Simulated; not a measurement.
# Scatterers in a linear Na chain, part 2 of 5

Which defect blocks the current most, and in which spin?

DFT PBE, plane waves, PAW; relaxation of a chain's period (the session's first sound run).

So far. Step 2 (Relaxation of atoms and period): The cell's length comes to 3.370 Å with no moment.

## Step 3: The wire at its relaxed period

This step: DFT PBE, plane waves, PAW; channels and complex bands of a perfect chain.

At the relaxed period the Bloch states of the perfect chain are found at each energy: those that move forward count the open channels, and those that decay describe how a disturbance dies away inside the wire itself. An energy step of 0.035 eV is under the 0.039 eV that the program asks for its thermal average at 300 K.

File input.yaml:

```yaml
crystal:
  lattice:
    - [7.5, 0.0, 0.0]
    - [0.0, 7.5, 0.0]
    - [0.0, 0.0, 3.369613449]
  atoms:
    - { symbol: Na, position: [0.5, 0.5, 0.0] }
kpoints:
  mp_grid: { grid: [1, 1, 24] }
scf:
  occupations: { method: fermi_dirac, width: 0.05 }
hamiltonian:
  xc: pbe
output:
  transmission:
    e_range: [-2, 2]
    de: 0.035
    kmesh: [1, 1]
    reduced_basis: true
    leads: [[0, 0]]
```

On the command line:

```sh
dft run input.yaml --threads 4 --pin off --max-ram 8192MiB --backend cpu --events-out ev --progress --plain --runs-dir out
```

Numbers of over 12 decimals in the logs are rounded to 6 here.

Output:

```text
[...]
Crystal: 1 atoms, lattice volume = 189.541 Å³
Basis set: ecut = 420 eV, 3715 PW (Γ)
Bands: 9, of which v1, the nominal top of the filled ones, is band 5 counted from 1 (4 counted from 0)
Symmetry: 16 space group operations
[...]
k-points: 13 of 24
[...]
SCF iter   1: F=—  HF=-1485.946003 eV  |F-HF|=—  |Δ(HF+E_count)|=         —  Δρ=9.29e-4  dr2=1.41e-2  ethr=1.77e-3  ⟨swp⟩=5.4  Hψ=729  notcnv=0
[...]
SCF iter   6: F=-1485.946400 eV  HF=-1485.946400 eV  |F-HF|=5.25e-8  |Δ(HF+E_count)|=   1.08e-6  Δρ=2.23e-6  dr2=1.00e-8  ethr=1.11e-9  ⟨swp⟩=4.9  Hψ=488  notcnv=0
SCF 1 converged in 6 iterations: F = -1485.946400 eV  dr2 = 1.00e-8
[...]
transmission: 5 of 30 steps passed
transmission: 10 of 30 steps passed
[...]
transmission: 30 of 30 steps passed
SCF converged after 6 iterations
Free energy (F): -1485.946400 eV
[...]
Internal energy: -1485.940162 eV  (E = F + TS)
E sigma→0 (E₀):  -1485.943281 eV
Entropy (-TS):   -0.006237 eV (-6.237 meV/atom)
Fermi energy:    -2.218510 eV
[...]
--- Band table (eV; the first three rows and the last of 13) ---
[...]
--- Transmission ---
  basis      : 497 plane waves across, 5 finite elements along
  points     : 1, standing for a mesh of 1 x 1
  filling    : by the input's occupations and mesh, since the crystals that have channels conduct as metals do. If one of these is a semiconductor, that mesh has misplaced its level
  energies   : 115 from -2.000000 to 1.990000 eV about the Fermi level, 0.035000 eV apart; the leads are filled to 0.000000 eV, and channels, transmission and decay are at -0.005000 eV
  crystal 0  : Na1, at the sites [0, 0], period 3.3696 Å: whole cells are its period
    offset         : up to 0.0000 Å between an atom of the period and one for which it stands
    filled         : 0.1 meV over the level at which it is neutral
    channels       : 1.000000e0 a spin
    conductance    : 1.3774e14 S/m² at 300 K; may be off by some 0.0 % by where its bands' edges are placed, 0.0 % from the distance to neutral
```

Wall time 6.2 s (4 threads of Intel Xeon Platinum 8259CL at 2.50GHz (Skylake/Cascade Lake), shared host); peak memory 0.46 GiB.

The column dr2 measures how far the density is from self-consistency, as an energy; F and HF (Harris–Foulkes) agree once it is small.

This step gave:

```yaml
energy_at_zero_smearing: -1485.9433 eV
channels_at_the_energy_nearest_the_fermi_level_one_spin: 1
conductance_of_the_lead_as_this_run_defines_it: 1.0000 G₀
band_gap: 0 eV
```

Open channels of the lead, one spin against energy, zero at the Fermi level:

energy (eV), open channels of the lead, one spin and a bar:
```
   -0.915       0.00 
   -0.810       1.00 ##############################
   -0.705       1.00 ##############################
   -0.600       1.00 ##############################
   -0.495       1.00 ##############################
   -0.390       1.00 ##############################
   -0.285       1.00 ##############################
   -0.215       1.00 ##############################
   -0.110       1.00 ##############################
   -0.005       1.00 ##############################
    0.100       1.00 ##############################
    0.205       1.00 ##############################
    0.310       1.00 ##############################
    0.415       1.00 ##############################
    0.485       1.00 ##############################
    0.590       1.00 ##############################
    0.695       1.00 ##############################
    0.800       1.00 ##############################
    0.905       1.00 ##############################
    1.010       1.00 ##############################
    1.115       1.00 ##############################
    1.185       1.00 ##############################
    1.290       1.00 ##############################
    1.395       1.00 ##############################
    1.500       1.00 ##############################
    1.605       1.00 ##############################
    1.710       1.00 ##############################
    1.815       1.00 ##############################
    1.885       1.00 ##############################
```

The slowest values at each energy, most degenerate partners merged, listed up to 1.5 1/Å. Im kz of the slowest decaying states against energy, zero at the Fermi level:

```tsv
energy (eV)	decay 1 (Å⁻¹)	decay 2 (Å⁻¹)	decay 3 (Å⁻¹)	decay 4 (Å⁻¹)
-2.000	0.541	1.08	1.11	1.19
-1.790	0.490	1.05	1.09	1.16
-1.615	0.443	1.03	1.07	1.14
-1.405	0.379	1.00	1.04	1.12
-1.195	0.300	0.971	1.02	1.09
-0.985	0.192	0.941	0.992	1.07
-0.810	0.915	0.970	1.05	1.27
-0.600	0.883	0.943	1.02	1.25
-0.390	0.849	0.915	0.993	1.23
-0.215	0.820	0.891	0.969	1.21
-0.005	0.784	0.861	0.941	1.19
0.205	0.747	0.830	0.911	1.16
0.415	0.707	0.798	0.880	1.14
0.590	0.672	0.770	0.853	1.12
0.800	0.628	0.735	0.821	1.09
1.010	0.580	0.698	0.786	1.07
1.185	0.537	0.665	0.756	1.05
1.395	0.480	0.624	0.719	1.02
1.605	0.416	0.579	0.680	0.992
1.815	0.340	0.531	0.638	0.964
```

By hand: the program gives 1.3774 × 10^14 S/m² over the cell's cross-section of 56.25 Å² = 5.625 × 10^-19 m², so one cell conducts 7.748 × 10^-5 S. Divided by G0 = 2e²/h = 7.748 × 10^-5 S this is 1.000 G0, a resistance of 12.9 kΩ.

At the computed energy nearest the Fermi level there are 1 channel a spin, and the thermal average gives 1.000 G₀.

## Step 4: Relaxing the junction, 14 atoms, spin collinear, defect CN placed at the side, bridge site

This step: DFT PBE, plane waves, PAW; relaxation of a junction in a chain, ends held.

System of this step: linear Na chain, CN placed at the side, bridge site. The cell holds 14 atoms: 12 Na, 1 C and 1 N. Cell: a = 7.500 Å, b = 7.500 Å, c = 40.435 Å, α = 90.0°, β = 90.0°, γ = 90.0°. Regions: held atoms, 7 atoms (7 Na); free atoms, 7 atoms (5 Na, 1 C and 1 N). Vacuum lies along a and b. The structure's axis is c.

7 atoms at the defect are free to relax, while 7 stay where the perfect chain has them, so that the ends still repeat as a lead.

File input.yaml:

```yaml
crystal:
  lattice:
    - [7.5, 0.0, 0.0]
    - [0.0, 7.5, 0.0]
    - [0.0, 0.0, 40.4353613881]
  atoms:
    - { symbol: Na, position: [0.5, 0.5, 0.0] }
    - { symbol: Na, position: [0.5, 0.5, 0.083333333] }
    - { symbol: Na, position: [0.5, 0.5, 0.166666667] }
    - { symbol: Na, position: [0.5, 0.5, 0.25] }
    - { symbol: Na, position: [0.5, 0.5, 0.333333333] }
    - { symbol: Na, position: [0.5, 0.5, 0.416666667] }
    - { symbol: Na, position: [0.5, 0.5, 0.5] }
    - { symbol: Na, position: [0.5, 0.5, 0.583333333] }
    - { symbol: Na, position: [0.5, 0.5, 0.666666667] }
    - { symbol: Na, position: [0.5, 0.5, 0.75] }
    - { symbol: Na, position: [0.5, 0.5, 0.833333333] }
    - { symbol: Na, position: [0.5, 0.5, 0.916666667] }
    - { symbol: C, position: [0.5, 0.735776479, 0.538179454] }
    - { symbol: "N", position: [0.5, 0.891776479, 0.538179454], spin: 0.3 }
magnetization:
  spin_polarized: true
kpoints:
  mp_grid: { grid: [1, 1, 2] }
scf:
  occupations: { method: fermi_dirac, width: 0.05 }
hamiltonian:
  xc: pbe
relax:
  constraints: [{ sites: [0, 1, 2, 3, 9, 10, 11] }]
  f_tol: 0.03
  max_steps: 40
```

Output:

```text
[...]
Crystal: 14 atoms, lattice volume = 2274.489 Å³
Basis set: ecut = 420 eV, 44495 PW (Γ), exchange–correlation on 108×108×576 points (8 copies of the dense FFT grid, shifted against one another)
Bands: 73, of which v1, the nominal top of the filled ones, is band 59 counted from 1 (58 counted from 0)
Symmetry: 2 space group operations
[...]
k-points: 2
[...]
Starting moments: Σ|m| = 0.3 μB on 1 of 14 sites
[...]
SCF iter   1: F=—  HF=-18470.549832 eV  |F-HF|=—  |Δ(HF+E_count)|=         —  Δρ=1.73e-2 (↑1.73e-2 ↓1.56e-2)  dr2=1.09e2  dr2_m=9.03e-2  M=0.618 μB ∫|m|=0.676 μB  β_m=1.00  ethr=3.10e-3  ⟨swp⟩=14.2  Hψ=1373  notcnv=0  defer=2
[...]
spin=Collinear: LDOS preconditioning applied to the charge; magnetization (m = ρ↑ − ρ↓) channel mixes plain (no charge-response kernel on spin).
SCF iter   2: F=—  HF=-18468.131893 eV  |F-HF|=—  |Δ(HF+E_count)|=    2.42e0  Δρ=1.04e-2 (↑1.04e-2 ↓7.83e-3)  dr2=2.76e1  dr2_m=5.85e-2  M=0.851 μB ∫|m|=0.978 μB  β_m=1.00  ethr=3.10e-3  ⟨swp⟩=2.5  Hψ=429  notcnv=0  defer=14
[...]
SCF iter  27: F=-18465.838866 eV  HF=-18465.838866 eV  |F-HF|=5.73e-8  |Δ(HF+E_count)|=   8.11e-7  Δρ=6.38e-7 (↑6.38e-7 ↓5.62e-7)  dr2=1.23e-8  dr2_m=6.97e-9  M=0.966 μB ∫|m|=3.148 μB  ethr=6.96e-11  ⟨swp⟩=4.0  Hψ=575  notcnv=0
at 4 of the mixer's solves, the last at iteration 19, it left a direction of its history that read negative out of its fit and stepped the other way along it
SCF 1 converged in 27 iterations: F = -18465.838866 eV  dr2 = 1.23e-8
[...]
relax step   1: F+E_penalty+E_count = -18465.83886587 eV  Δ(F+E_penalty+E_count) = +0.000e0 eV  max|allowed force component| = 4.296e-1 eV/Å  Δτ_max = 0.0000 Å  (27 SCF iters, dr2 threshold 2.25e-5 eV, accepted)
[...]
Starting moments: Σ|m| = 0.3 μB on 1 of 14 sites; this step starts from the density that it was given
[...]
SCF iter   1: F=—  HF=-18465.953380 eV  |F-HF|=—  |Δ(HF+E_count)|=         —  Δρ=1.99e-3 (↑1.99e-3 ↓1.96e-3)  dr2=1.79e-1  dr2_m=1.13e-3  M=0.969 μB ∫|m|=3.130 μB  β_m=0.30  ethr=1.40e-4  ⟨swp⟩=3.8  Hψ=1237  notcnv=0  defer=8
[...]
spin=Collinear: Resta preconditioning applied to the charge; magnetization (m = ρ↑ − ρ↓) channel mixes plain (no charge-response kernel on spin).
SCF iter   2: F=—  HF=-18465.928124 eV  |F-HF|=—  |Δ(HF+E_count)|=   2.53e-2  Δρ=1.18e-3 (↑1.18e-3 ↓1.14e-3)  dr2=3.74e-2  dr2_m=6.26e-4  M=0.969 μB ∫|m|=3.126 μB  β_m=0.34  ethr=1.40e-4  ⟨swp⟩=4.8  Hψ=429  notcnv=0  defer=8
[...]
SCF iter  12: F=-18465.926673 eV  HF=-18465.926673 eV  |F-HF|=3.17e-8  |Δ(HF+E_count)|=   2.92e-7  Δρ=8.18e-7 (↑8.18e-7 ↓7.85e-7)  dr2=1.02e-7  dr2_m=9.92e-9  M=0.970 μB ∫|m|=3.135 μB  ethr=1.28e-10  ⟨swp⟩=1.0  Hψ=648  notcnv=0
SCF 2 converged in 12 iterations: F = -18465.926673 eV  dr2 = 1.02e-7
relax step   2: F+E_penalty+E_count = -18465.92667285 eV  Δ(F+E_penalty+E_count) = -8.781e-2 eV  max|allowed force component| = 1.590e-1 eV/Å  Δτ_max = 0.1557 Å  (12 SCF iters, dr2 threshold 1.15e-5 eV, accepted)
SCF iter   1: F=—  HF=-18466.009251 eV  |F-HF|=—  |Δ(HF+E_count)|=         —  Δρ=2.39e-3 (↑2.39e-3 ↓2.32e-3)  dr2=2.58e-1  dr2_m=1.40e-3  M=0.972 μB ∫|m|=3.123 μB  β_m=0.30  ethr=1.85e-3  ⟨swp⟩=6.8  Hψ=749  notcnv=0  defer=8
[...]
SCF iter  14: F=-18465.975488 eV  HF=-18465.975488 eV  |F-HF|=1.37e-7  |Δ(HF+E_count)|=   8.90e-8  Δρ=3.90e-7 (↑3.90e-7 ↓3.27e-7)  dr2=1.73e-7  dr2_m=1.74e-9  M=0.970 μB ∫|m|=3.108 μB  ethr=1.26e-11  ⟨swp⟩=1.2  Hψ=662  notcnv=0
SCF 3 converged in 14 iterations: F = -18465.975488 eV  dr2 = 1.73e-7
relax step   3: F+E_penalty+E_count = -18465.97548827 eV  Δ(F+E_penalty+E_count) = -4.882e-2 eV  max|allowed force component| = 8.474e-2 eV/Å  Δτ_max = 0.1940 Å  (14 SCF iters, dr2 threshold 1.58e-6 eV, accepted)
[... from here on, the SCF cycles and remarks between the steps are left out ...]
relax step   4: F+E_penalty+E_count = -18466.00283180 eV  Δ(F+E_penalty+E_count) = -2.734e-2 eV  max|allowed force component| = 8.511e-2 eV/Å  Δτ_max = 0.1946 Å  (15 SCF iters, dr2 threshold 9.83e-7 eV, accepted)
relax step   5: F+E_penalty+E_count = -18466.03777899 eV  Δ(F+E_penalty+E_count) = -3.495e-2 eV  max|allowed force component| = 1.795e-1 eV/Å  Δτ_max = 0.1981 Å  (14 SCF iters, dr2 threshold 2.06e-6 eV, accepted)
relax step   6: F+E_penalty+E_count = -18466.08806819 eV  Δ(F+E_penalty+E_count) = -5.029e-2 eV  max|allowed force component| = 3.635e-1 eV/Å  Δτ_max = 0.1934 Å  (10 SCF iters, dr2 threshold 3.22e-5 eV, accepted)
relax step   7: F+E_penalty+E_count = -18466.16000459 eV  Δ(F+E_penalty+E_count) = -7.194e-2 eV  max|allowed force component| = 6.285e-1 eV/Å  Δτ_max = 0.1949 Å  (10 SCF iters, dr2 threshold 1.00e-4 eV, accepted)
relax step   8: F+E_penalty+E_count = -18466.25263212 eV  Δ(F+E_penalty+E_count) = -9.263e-2 eV  max|allowed force component| = 7.889e-1 eV/Å  Δτ_max = 0.1991 Å  (11 SCF iters, dr2 threshold 1.00e-4 eV, accepted)
relax step   9: F+E_penalty+E_count = -18466.33238102 eV  Δ(F+E_penalty+E_count) = -7.975e-2 eV  max|allowed force component| = 2.138e0 eV/Å  Δτ_max = 0.1937 Å  (11 SCF iters, dr2 threshold 1.00e-4 eV, accepted)
relax step  10: F+E_penalty+E_count = -18466.44310110 eV  Δ(F+E_penalty+E_count) = -1.107e-1 eV  max|allowed force component| = 8.535e-1 eV/Å  Δτ_max = 0.1948 Å  (11 SCF iters, dr2 threshold 1.00e-4 eV, accepted)
relax step  11: F+E_penalty+E_count = -18466.52930884 eV  Δ(F+E_penalty+E_count) = -8.621e-2 eV  max|allowed force component| = 4.758e-1 eV/Å  Δτ_max = 0.1952 Å  (12 SCF iters, dr2 threshold 1.00e-4 eV, accepted)
relax step  12: F+E_penalty+E_count = -18466.60475348 eV  Δ(F+E_penalty+E_count) = -7.544e-2 eV  max|allowed force component| = 6.947e-1 eV/Å  Δτ_max = 0.1954 Å  (12 SCF iters, dr2 threshold 3.61e-5 eV, accepted)
relax step  13: F+E_penalty+E_count = -18466.67211891 eV  Δ(F+E_penalty+E_count) = -6.737e-2 eV  max|allowed force component| = 1.926e0 eV/Å  Δτ_max = 0.1977 Å  (11 SCF iters, dr2 threshold 1.00e-4 eV, accepted)
relax step  14: F+E_penalty+E_count = -18466.75365379 eV  Δ(F+E_penalty+E_count) = -8.153e-2 eV  max|allowed force component| = 7.328e-1 eV/Å  Δτ_max = 0.2000 Å  (11 SCF iters, dr2 threshold 1.00e-4 eV, accepted)
relax step  15: F+E_penalty+E_count = -18466.79376057 eV  Δ(F+E_penalty+E_count) = -4.011e-2 eV  max|allowed force component| = 4.505e-1 eV/Å  Δτ_max = 0.2000 Å  (11 SCF iters, dr2 threshold 7.78e-5 eV, accepted)
relax step  16: F+E_penalty+E_count = -18466.81926786 eV  Δ(F+E_penalty+E_count) = -2.551e-2 eV  max|allowed force component| = 3.258e-1 eV/Å  Δτ_max = 0.2000 Å  (11 SCF iters, dr2 threshold 2.94e-5 eV, accepted)
relax step  17: F+E_penalty+E_count = -18466.83103265 eV  Δ(F+E_penalty+E_count) = -1.176e-2 eV  max|allowed force component| = 9.448e-1 eV/Å  Δτ_max = 0.1950 Å  (11 SCF iters, dr2 threshold 4.01e-5 eV, accepted)
relax step  18: F+E_penalty+E_count = -18466.84207643 eV  Δ(F+E_penalty+E_count) = -1.104e-2 eV  max|allowed force component| = 5.208e-1 eV/Å  Δτ_max = 0.1948 Å  (10 SCF iters, dr2 threshold 1.00e-4 eV, accepted)
relax step  19: F+E_penalty+E_count = -18466.85042799 eV  Δ(F+E_penalty+E_count) = -8.352e-3 eV  max|allowed force component| = 6.799e-2 eV/Å  Δτ_max = 0.1953 Å  (11 SCF iters, dr2 threshold 8.24e-5 eV, accepted)
relax step  20: F+E_penalty+E_count = -18466.85697290 eV  Δ(F+E_penalty+E_count) = -6.545e-3 eV  max|allowed force component| = 7.274e-2 eV/Å  Δτ_max = 0.1985 Å  (20 SCF iters, accepted)
relax step  21: F+E_penalty+E_count = -18466.86265846 eV  Δ(F+E_penalty+E_count) = -5.686e-3 eV  max|allowed force component| = 6.180e-2 eV/Å  Δτ_max = 0.1931 Å  (19 SCF iters, accepted)
relax step  22: F+E_penalty+E_count = -18466.86814096 eV  Δ(F+E_penalty+E_count) = -5.483e-3 eV  max|allowed force component| = 4.007e-2 eV/Å  Δτ_max = 0.1997 Å  (16 SCF iters, dr2 threshold 2.76e-6 eV, accepted)
relax step  23: F+E_penalty+E_count = -18466.87327507 eV  Δ(F+E_penalty+E_count) = -5.134e-3 eV  max|allowed force component| = 2.546e-2 eV/Å  Δτ_max = 0.1955 Å  (20 SCF iters, accepted)
relax step  24: F+E_penalty+E_count = -18466.87801173 eV  Δ(F+E_penalty+E_count) = -4.737e-3 eV  max|allowed force component| = 1.579e-2 eV/Å  Δτ_max = 0.1950 Å  (20 SCF iters, accepted)
relax step  25: F+E_penalty+E_count = -18466.88201401 eV  Δ(F+E_penalty+E_count) = -4.002e-3 eV  max|allowed force component| = 2.093e-2 eV/Å  Δτ_max = 0.1957 Å  (20 SCF iters, accepted)
[...]
SCF iter  20: F=-18466.885196 eV  HF=-18466.885196 eV  |F-HF|=3.60e-10  |Δ(HF+E_count)|=   5.18e-9  Δρ=5.33e-8 (↑4.63e-8 ↓5.33e-8)  dr2=6.48e-10  dr2_m=3.80e-11  M=0.947 μB ∫|m|=2.504 μB  ethr=1.00e-12  ⟨swp⟩=1.0  Hψ=640  notcnv=0
SCF 26 converged in 20 iterations: F = -18466.885196 eV  dr2 = 6.48e-10
relax step  26: F+E_penalty+E_count = -18466.88519578 eV  Δ(F+E_penalty+E_count) = -3.182e-3 eV  max|allowed force component| = 1.862e-2 eV/Å  Δτ_max = 0.1959 Å  (20 SCF iters, accepted)
NSCF: frozen V_eff on 2 k-points
the band table was solved once a step of the walk had ended and its energy, with any forces and stress, was formed, with the checks that follow a solve (1886 applications of the Hamiltonian). They found nothing against the state; the energy, forces and stress were not computed again (output.eigenvalues in the input reference)
SCF converged after 20 iterations
Magnetization: 0.9472 μB (58.9736 up, 58.0264 down)
Absolute magnetization: 2.5121 μB (∫|ρ↑−ρ↓|, with the PAW one-centre terms)
[...]
Per-site moments (μB) at R_I (Å): [(0.00527008, 1.389966), (0.00976581, 1.389966), (0.00973187, 1.389966), (0.011113, 1.389966), (0.049066, 1.579490), (0.017669, 1.579490), (0.00627866, 0.992073), (0.010584, 0.937098), (0.027432, 1.503447), (0.031349, 1.389966), (0.010182, 1.389966), (0.010577, 1.389966), (0.00152564, 0.483665), (0.00179418, 0.483665)]
Free energy (F): -18466.885196 eV
[...]
Internal energy: -18466.870745 eV  (E = F + TS)
E sigma→0 (E₀):  -18466.877970 eV
Entropy (-TS):   -0.014451 eV (-1.032 meV/atom)
Fermi energy:    -2.006858 eV
[...]
--- Forces (eV/Å), atoms counted from 1 ---
  atom   1  Na     0.00000000    -0.00001421     0.00248793
  atom   2  Na     0.00000000    -0.00022320    -0.00755262
  atom   3  Na     0.00000000     0.00241276     0.01759433
  atom   4  Na     0.00000000     0.00402001     0.12881594
  atom   5  Na     0.00000000    -0.00618113     0.00115282
  atom   6  Na     0.00000000     0.00007804     0.00181367
  atom   7  Na     0.00000000    -0.00459796     0.00043347
  atom   8  Na     0.00000000    -0.00367378     0.00178508
  atom   9  Na     0.00000000     0.00188454    -0.00247833
  atom  10  Na     0.00000000     0.01530443    -0.14247503
  atom  11  Na     0.00000000    -0.00617530    -0.00003470
  atom  12  Na     0.00000000     0.00065920     0.00022971
  atom  13  C      0.00000000    -0.00590124     0.01683236
  atom  14  N      0.00000000     0.00241140    -0.01862406
  max |Σ_I F_I| component: 1.94e-5 eV/Å
--- Band table (eV) ---
  k-point 0 ↑: bands = [... 55 lower, -2.7635, -2.5823, -2.3453, -2.1908, -1.6722, -1.3274, -0.9086, -0.6913, ... 10 higher]
  k-point 1 ↑: bands = [... 55 lower, -2.7656, -2.5780, -2.3539, -2.1830, -1.6777, -1.3212, -0.9122, -0.6894, ... 10 higher]
  k-point 0 ↓: bands = [... 55 lower, -2.7107, -2.5363, -2.3124, -1.8334, -1.6126, -1.2633, -0.8337, -0.6376, ... 10 higher]
  k-point 1 ↓: bands = [... 55 lower, -2.7120, -2.5340, -2.3150, -1.8260, -1.6235, -1.2554, -0.8378, -0.6358, ... 10 higher]
--- Relaxed structure (26 steps of the walk, 26 accepted, 0 SCFs on fresh bases) ---
  F+E_penalty+E_count = -18466.88519578 eV   max|allowed force component| = 1.862e-2 eV/Å
  atoms:
    - { symbol: Na, position: [0.5, 0.5, 0.0] }
    - { symbol: Na, position: [0.5, 0.5, 0.083333333] }
    - { symbol: Na, position: [0.5, 0.5, 0.166666667] }
    - { symbol: Na, position: [0.5, 0.5, 0.25] }
    - { symbol: Na, position: [0.5, 0.579619, 0.345310] }
    - { symbol: Na, position: [0.5, 0.125925, 0.388736] }
    - { symbol: Na, position: [0.5, 0.549200, 0.451511] }
    - { symbol: Na, position: [0.5, 0.499616, 0.595717] }
    - { symbol: Na, position: [0.5, 0.235899, 0.674336] }
    - { symbol: Na, position: [0.5, 0.5, 0.750000] }
    - { symbol: Na, position: [0.5, 0.5, 0.833333] }
    - { symbol: Na, position: [0.5, 0.5, 0.916666667] }
    - { symbol: C, position: [0.5, 0.544627, 0.510983] }
    - { symbol: N, position: [0.5, 0.535565, 0.539932] }
```

Run time: 7.4 min. Hardware: 4 threads; peak memory 3.3 GiB.

Relaxation path (22 of 26):

```tsv
step	energy less that of the first step (eV)	largest force component (eV/Å)
1	0.0000	0.4296
2	-0.0878	0.1590
3	-0.1366	0.0847
5	-0.1989	0.1795
6	-0.2492	0.3635
7	-0.3211	0.6285
8	-0.4138	0.7889
9	-0.4935	2.1383
11	-0.6904	0.4758
12	-0.7659	0.6947
13	-0.8333	1.9256
14	-0.9148	0.7328
15	-0.9549	0.4505
16	-0.9804	0.3258
18	-1.0032	0.5208
19	-1.0116	0.0680
20	-1.0181	0.0727
21	-1.0238	0.0618
22	-1.0293	0.0401
24	-1.0391	0.0158
25	-1.0431	0.0209
26	-1.0463	0.0186
```

The run keeps the 2 symmetry operations that it works with, so distortions that break them were not tested.

The atoms that moved most (Å):

```tsv
atom	dx	dy	dz	length
Na6	0.000	-2.806	-1.129	3.024
N14	0.000	-2.672	0.071	2.673
Na9	0.000	-1.981	0.310	2.005
Na7	0.000	0.369	-1.961	1.995
C13	0.000	-1.434	-1.100	1.807
Na5	0.000	0.597	0.484	0.769
Na8	0.000	-0.003	0.501	0.501
```

Numbers from this step:

| Property | Result |
| --- | --- |
| energy at zero smearing | -18466.8780 eV |
| total moment | 0.9472 μB |
| absolute moment | 2.512 μB |

The largest force component on a free atom ends at 0.019 eV/Å, under the limit of 0.03. C ends nearest to N at 1.17 Å and Na at 2.41 Å. 5 atoms of the wire itself, hydrogen apart, moved by over 0.45 Å, up to 3.02 Å.

(Part 2 of 5 ends here.)

[Logs are printed without paths, hosts, clocks, repeated set-up lines and the standing remarks that a program may print on its own settings, such as how far it seeks lower states.]

[Hosts, paths, dates, database ids (printed as entryN), source tags and the programs' standing remarks are cut or masked in the printed files.]
